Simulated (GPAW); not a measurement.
# ethene-1,2-dithiol between two Pd chains: relaxation, then transmission at several levels, part 3 of 3

Aim: the conductance of ethene-1,2-dithiol between two Pd chains after relaxation, and whether geometry, basis or functional moves it most.

GPAW 26.7.0; GPAW LCAO, PAW setups; relaxation of the junction within the symmetry of its start, lead ends held (the session's first sound run).

So far, transmission at the Fermi level (one spin): step 3 (GPAW, dzp, PBE, GPAW) 0.159; step 4 (basis szp(dzp), PBE, GPAW) 0.118; step 5 (basis sz(dzp), PBE, GPAW) 0.143; step 6 (RPBE) 0.156; step 7 (the structure as built: geometry = "as built", PBE, GPAW) 0.715.

### 10. A varied run

One more run, with changed settings.

This step: GPAW LCAO, PAW setups; Landauer transmission from Green's functions with principal layers (ASE), zero bias (GPAW 26.7.0).

Contents of run.py:

```python
import json
import numpy as np
from ase import Atoms
from ase.transport.calculators import TransportCalculator
from gpaw import GPAW, FermiDirac
from gpaw.lcao.tools import get_lcao_hamiltonian
from scipy.linalg import eigh

# The junction with lead layers at both ends, along the third cell vector
device = Atoms(
    ['Pd', 'Pd', 'Pd', 'Pd', 'Pd', 'Pd', 'Pd', 'Pd', 'S', 'H', 'C', 'C', 'H', 'S', 'Pd', 'Pd', 'Pd', 'Pd', 'Pd', 'Pd', 'Pd', 'Pd'],
    positions=[
        [4.72211, 4.50000, 1.25000],
        [4.72211, 4.50000, 3.75000],
        [4.72211, 4.50000, 6.25000],
        [4.72211, 4.50000, 8.75000],
        [4.72211, 4.50000, 11.25000],
        [4.72211, 4.50000, 13.75000],
        [4.72211, 4.50000, 16.25000],
        [5.54285, 4.50000, 18.74941],
        [3.81485, 4.50000, 20.17167],
        [6.27046, 4.50000, 21.96065],
        [4.11281, 4.50000, 21.85965],
        [5.33140, 4.50000, 22.56159],
        [3.17375, 4.50001, 22.46058],
        [5.62936, 4.50001, 24.24957],
        [3.90137, 4.50000, 25.67182],
        [4.72211, 4.50000, 28.17123],
        [4.72211, 4.50000, 30.67123],
        [4.72211, 4.50000, 33.17123],
        [4.72211, 4.50000, 35.67123],
        [4.72211, 4.50000, 38.17123],
        [4.72211, 4.50000, 40.67123],
        [4.72211, 4.50000, 43.17123]],
    cell=[[9.44421, 0.0, 0.0], [0.0, 9.0, 0.0], [0.0, 0.0, 44.42123]],
    pbc=True)

# One principal layer of the lead: the first 1 atoms of the device
lead = Atoms(
    ['Pd'],
    positions=[
        [4.72211, 4.50000, 1.25000]],
    cell=[[9.44421, 0.0, 0.0], [0.0, 9.0, 0.0], [0.0, 0.0, 2.5]],
    pbc=True)

settings = dict(mode='lcao', basis='dzp', xc='PBE', h=0.2,
                occupations=FermiDirac(0.1), maxiter=50,
                mixer=dict(beta=0.1, nmaxold=8, weight=100.0),
                convergence=dict(density=0.0001))
energies = np.arange(-2, 2 + 1e-9, 0.025)
eta = 0.0001
n1, n2 = 1, 1
# k and -k transmit alike, so half of the mesh across the current serves
mesh = [(i, j) for i in range(n1) for j in range(n2) if (i, j) <= (-i % n1, -j % n2)]
weights = np.array([1 if (i, j) == (-i % n1, -j % n2) else 2 for i, j in mesh]) / (n1 * n2)


def ground_state(atoms, size, txt):
    atoms.calc = GPAW(kpts={'size': size, 'gamma': True}, symmetry={'tolerance': 1e-3}, txt=txt, **settings)
    atoms.get_potential_energy()
    return atoms.calc.get_fermi_level()


def blocks(atoms, fermi, points, nz, cells):
    """H - E_F S and S between cell 0 and the cells above it, at each point across the current."""
    kz = np.arange(nz) / nz
    calc = atoms.calc.fixed_density(kpts=[(*k, z) for k in points for z in kz], symmetry='off', txt=None)
    H, S = get_lcao_hamiltonian(calc)
    H = (H - fermi * S).reshape(len(H), len(points), nz, *S.shape[1:])
    S = S.reshape(H.shape[1:])
    phases = [np.exp(-2j * np.pi * kz * R) / nz for R in cells]
    return [(np.einsum('skzij,z->ksij', H, p), np.einsum('kzij,z->kij', S, p)) for p in phases]


def pair(a, b):
    return np.block([[a, b], [b.T.conj(), a]])


def count_channels(h, s, cells, nk=240):
    """Half the number of times that the lead's bands cross each energy, unfolded to its shortest repeat."""
    b = len(h) // cells
    bands = []
    for k in (np.arange(nk + 1) + 0.5) / nk:
        hk, sk = h[:b, :b].copy(), s[:b, :b].copy()
        for R in range(1, cells):
            phase, block = np.exp(2j * np.pi * k * R), slice(R * b, (R + 1) * b)
            hk += h[:b, block] * phase + (h[:b, block] * phase).T.conj()
            sk += s[:b, block] * phase + (s[:b, block] * phase).T.conj()
        w, u = eigh(sk)
        x = u[:, w > 1e-5] / w[w > 1e-5]**0.5  # drop near-dependent combinations
        bands.append(np.r_[eigh(x.T.conj() @ hk @ x, eigvals_only=True), [1e9] * (w <= 1e-5).sum()])
    below = np.array(bands)[:, :, None] < energies
    return (below[1:] != below[:-1]).sum((0, 1)) / 2


fermi_lead = ground_state(lead, (1, 1, 9), 'lead.txt')
fermi_device = ground_state(device, (1, 1, 2), 'device.txt')
T, channels, eigen, tail, misfit, shifts = [], [], [], 0.0, 0.0, []
for first in range(0, len(mesh), 229):
    points = [(i / n1, j / n2) for i, j in mesh[first:first + 229]]
    (H0k, S0k), (H1k, S1k), (H2k, _) = blocks(lead, fermi_lead, points, 5, range(3))
    [(Hk, Sk)] = blocks(device, fermi_device, points, 2, [0])
    tail = max(tail, abs(H2k).max())
    for H0, S0, H1, S1, H, S in zip(H0k, S0k, H1k, S1k, Hk, Sk):
        n = len(S0)
        # Shift the lead onto the potential of the device's first layer
        shift = ((H[:, 0, 0] - H0[:, 0, 0]) / S0[0, 0]).real.mean()
        shifts.append(shift)
        misfit = max(misfit, abs(H[:, :n, :n] - H0 - shift * S0).max())
        Tk, Ck, Ek = [], [], []
        for s in range(len(H)):
            t = s % len(H0)  # a lead without moments serves both spins
            h1, s1 = pair(H0[t] + shift * S0, H1[t] + shift * S1), pair(S0, S1)
            leads = dict(h1=h1, s1=s1, energies=energies, eta=eta, eta1=eta, eta2=eta)
            calc = TransportCalculator(h=H[s], s=S, eigenchannels=3, **leads)
            Tk.append(calc.get_transmission())
            Ek.append(np.sort(calc.eigenchannels_ne, axis=0)[::-1])
            Ck.append(count_channels(h1, s1, 2))
        T.append(Tk)
        channels.append(Ck)
        eigen.append(Ek)
T, channels = np.array(T), np.array(channels)
mean, open_channels = np.einsum('kse,k->se', T, weights), np.einsum('kse,k->se', channels, weights)

print(f'basis functions: device {len(S)}, principal layer {n}')
print(f'Fermi level: lead {fermi_lead:.4f} eV, device {fermi_device:.4f} eV; lead shifted by {np.mean(shifts):.4f} eV')
print(f'largest coupling past the next layer {tail:.2e} eV, largest misfit of the first layer {misfit:.3f} eV')
print('  E-E_F (eV)   ' + 'T (one spin)  channels')
for e, t, c in zip(energies, mean.T, open_channels.T):
    print(f'{e:10.3f}  ', *[f'{x:11.4e}' for x in t], *[f'{x:9.4f}' for x in c])

kT = 8.617333e-5 * 300
fine = np.linspace(energies[0], energies[-1], 4001)
both = np.exp(np.interp(fine, energies, np.log(np.maximum(mean.sum(0) * 2 / len(mean), 1e-30))))
fermi = lambda mu: 1 / (1 + np.exp(np.clip((fine - mu) / kT, -200, 200)))
slope = fermi(0) * (1 - fermi(0)) / kT
G = np.trapezoid(both * slope, fine) / 2
seebeck = -np.trapezoid(both * slope * fine, fine) / (2 * G * 300) * 1e6
print(f'conductance at 300 K: {G:.5g} G0 a cell; thermopower {seebeck:.4g} uV/K')
bias = [0.1, 0.2, 0.5, 1.0, 1.5, 2.0]
current = [38.74 * np.trapezoid(both * (fermi(V / 2) - fermi(-V / 2)), fine) for V in bias]
for V, I in zip(bias, current):
    print(f'current from the zero-bias T(E) at {V} V: {I:.5g} uA')
zero = abs(energies).argmin()
json.dump(dict(energies=energies.tolist(), T=mean.tolist(), channels=open_channels.tolist(), G=G, seebeck=seebeck,
               bias=bias, current=current, tail=tail, misfit=misfit, shift=np.mean(shifts), n_device=len(S), n_lead=n,
               fermi=[fermi_lead, fermi_device], energy=device.get_potential_energy(),
               moments=device.get_magnetic_moments().tolist(), mesh=mesh, weights=weights.tolist(),
               T_k=T[:, :, zero].tolist(), eigen=np.array(eigen[0]).tolist()), open('result.json', 'w'))
```

Started as:

```
$ OMP_NUM_THREADS=1 OPENBLAS_NUM_THREADS=1 python run.py
```

The log of the run:

```text
basis functions: device 494, principal layer 27
Fermi level: lead -4.0574 eV, device -3.9031 eV; lead shifted by -0.0032 eV
largest coupling past the next layer 5.77e-01 eV, largest misfit of the first layer 0.017 eV
  E-E_F (eV)   T (one spin)  channels
    -2.000    1.3022e-01    6.0000
    -1.975    1.4397e-01    6.0000
    -1.950    1.8110e-01    6.0000
    -1.925    3.0797e-01    6.0000
    -1.900    7.9757e-01    6.0000
    -1.875    9.0330e-01    6.0000
    -1.850    4.2680e-01    6.0000
    -1.825    2.6329e-01    6.0000
    -1.800    2.0229e-01    6.0000
    -1.775    1.7558e-01    6.0000
    -1.750    1.6642e-01    6.0000
    -1.725    1.6596e-01    6.0000
    -1.700    1.7642e-01    4.0000
    -1.675    1.9681e-01    4.0000
    -1.650    2.2936e-01    6.0000
    -1.625    2.7723e-01    6.0000
[...]
1.825    1.2664e-02    1.0000
     1.850    7.4241e-03    1.0000
     1.875    4.6502e-03    1.0000
     1.900    3.0830e-03    1.0000
     1.925    2.1256e-03    1.0000
     1.950    1.4840e-03    1.0000
     1.975    9.9073e-04    1.0000
     2.000    4.5494e-04    1.0000
conductance at 300 K: 0.16321 G0 a cell; thermopower -9.831 uV/K
current from the zero-bias T(E) at 0.1 V: 1.2741 uA
current from the zero-bias T(E) at 0.2 V: 2.4807 uA
current from the zero-bias T(E) at 0.5 V: 3.8882 uA
current from the zero-bias T(E) at 1.0 V: 7.9644 uA
current from the zero-bias T(E) at 1.5 V: 10.631 uA
current from the zero-bias T(E) at 2.0 V: 12.416 uA
```

Run time: 4.7 min. Hardware: 1 thread of Arm Neoverse V1, shared host; peak memory 1.8 GiB.

The run finished. A setting was moved off its sound value on purpose, so it serves as a test and not as the result.

The fault put into the input: a principal layer that is too short (n_lead = 1 and period = 2.5).

The two runs compared:

```csv
quantity,this run,sound run,difference
conductance (G₀),0.16321,0.15579,0.00742
largest coupling past the next principal layer (eV),0.57725,1.071e-4,0.577
largest misfit of the first principal layer (eV),0.016877,0.021698,-0.00482
shift that aligns the lead (eV),-0.0031778,-0.0021709,-0.00101
basis functions of a principal layer,27,135,-108
transmission at the Fermi level (one spin),0.15084,0.15858,-0.00774
open channels of the lead at the Fermi level (one spin),5,4,1
```

The two runs differ clearly in the largest coupling past the next principal layer: 0.577 eV against 1.1e-4 eV.

### 11. Results

```yaml
conductance: 0.156 G₀
transmission_at_the_fermi_level_mean_of_the_spins: 0.159
open_channels_of_the_lead_there: 4
```

**Reading.** In the dzp basis the junction conducts 0.156 G₀ at 300 K, with T = 0.159 a spin at the Fermi level; no smaller basis tried comes within 10 % of that conductance. Relaxation moved atoms by up to 0.82 Å and took the conductance from 0.688 to 0.156 G₀, as a ratio a larger change than the step from dzp to the minimal basis. The scatterer reflects about 96 % of the incoming channels at the Fermi level. At the Fermi level two eigenchannels carry the current (0.093 and 0.065). Measured against the first run (dzp), the nearest curve is that of dzp-RPBE (r.m.s. 0.030) and the farthest that of asbuilt (0.42). Over the compared runs wall time goes from 153 s (sz) to 375 s (asbuilt), on a shared host. The leads kept an estimated spacing and the cell its length, so the junction may be under some tension or compression. The geometry comes from the orbital basis, which tends to overbind, and kept the symmetry of the start, so a structure of lower symmetry may lie lower. The run had no spin polarisation, so a magnetic state, which chains and small molecules with open shells often have, wasn't tested. Semilocal functionals put molecular levels too near the Fermi level, so such conductances usually come out too high, and chain electrodes have a sharper density of states than real ones. An evenly spaced straight chain is an idealisation: free chains tend to dimerise, zigzag or, where a band edge lies near the Fermi level, turn magnetic. The currents use the zero-bias T(E) throughout, which holds only while the bias is small against the distance to the nearest feature. The thermopower isn't quoted: it samples T(E) farther from the Fermi level than the conductance does, and the energy grid wasn't tested for it.

[Logs are printed without paths, hosts, clocks, repeated set-up lines and the standing remarks that a program may print on its own settings, such as how far it seeks lower states.]

[Hosts, paths, dates, database ids (printed as entryN), source tags and the programs' standing remarks are cut or masked in the printed files.]
